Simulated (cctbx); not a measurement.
## Lattice, Laue class and space group of a new crystal

Cell: a = 3.5740 Å, b = 3.5740 Å, c = 4.5480 Å, α = 90.00°, β = 90.00°, γ = 90.00°. Expected content of the cell: Fe3 Ti1 B1.

Simulated single-crystal data (cctbx): Mo Kα, λ = 0.71073 Å, to d = 0.77 Å, 95 % of the full sphere, strongest reflection 40000 counts, noise from counting, a 1.5 % proportional error and a noise floor of 2 counts (s.d.); no absorption, some extinction.

A first pass over the reflections prints:

```text
505 reflections to d = 0.787 A
centring   violations  <I/sigma> of those
    A        244 of   260     29.2
    B        246 of   262     29.0
    C        252 of   252     30.2
    I        244 of   244     34.8
    R        332 of   342     34.5
    F        371 of   387     29.5
Laue class    unique    Rint  (classes that these axes allow; Friedel mates merged)
P -1              266   0.014
P 1 2/m 1         155   0.016
P 1 1 2/m         152   0.016
P 2/m 1 1         155   0.015
P m m m            98   0.016
P 4/m              78   0.017
P 4/m m m          58   0.018
space group    extra absences  I>4sigma  <I/sigma>
P 4 2 2                 0          0         -  acentric
P 4 m m                 0          0         -  acentric
P -4 2 m                0          0         -  acentric
P -4 m 2                0          0         -  acentric
P 4/m m m               0          0         -  centric
Wilson B = 1.06 A^2   <|E^2-1|> = 0.667 (0.968 centric, 0.736 acentric)   E^2>4: 0.0 %
shell (A)         n   <I/sigma>
 4.55 - 1.24     18     88.8
 1.24 - 0.99     14     82.2
 0.99 - 0.87     11     80.8
 0.87 - 0.79     15     84.6
```

Q: Read the symmetry from these tables.

Every centring test has many violations, so the lattice is primitive.

Rint stays low (0.014 to 0.018) up to P 4/m m m, the highest class in these axes.

5 settings pass the absence test. No glide or screw absences show, which leaves P 4 2 2, P 4 m m, P -4 2 m, P -4 m 2 and P 4/m m m.

⟨|E²−1|⟩ = 0.667 leans to a non-centrosymmetric structure, or to twinning, which lowers it. The Wilson B of 1.06 Å² means U ≈ 0.0134 Å².

The true group is P4mm (no. 99), Laue class 4/mmm, non-centrosymmetric. The tables only narrow the choice to the tied entries; cell content, site symmetry and trial solutions must settle it.

The model is made up (kin elements in a known structure type, no relaxation), so it says nothing on whether the phase exists.

The run (cctbx, space-group search, TiFe3B) took 0.33 s on 1 thread of Arm Neoverse V2, shared host.

[Logs are printed without paths, hosts, clocks, repeated set-up lines and the standing remarks that a program may print on its own settings, such as how far it seeks lower states.]
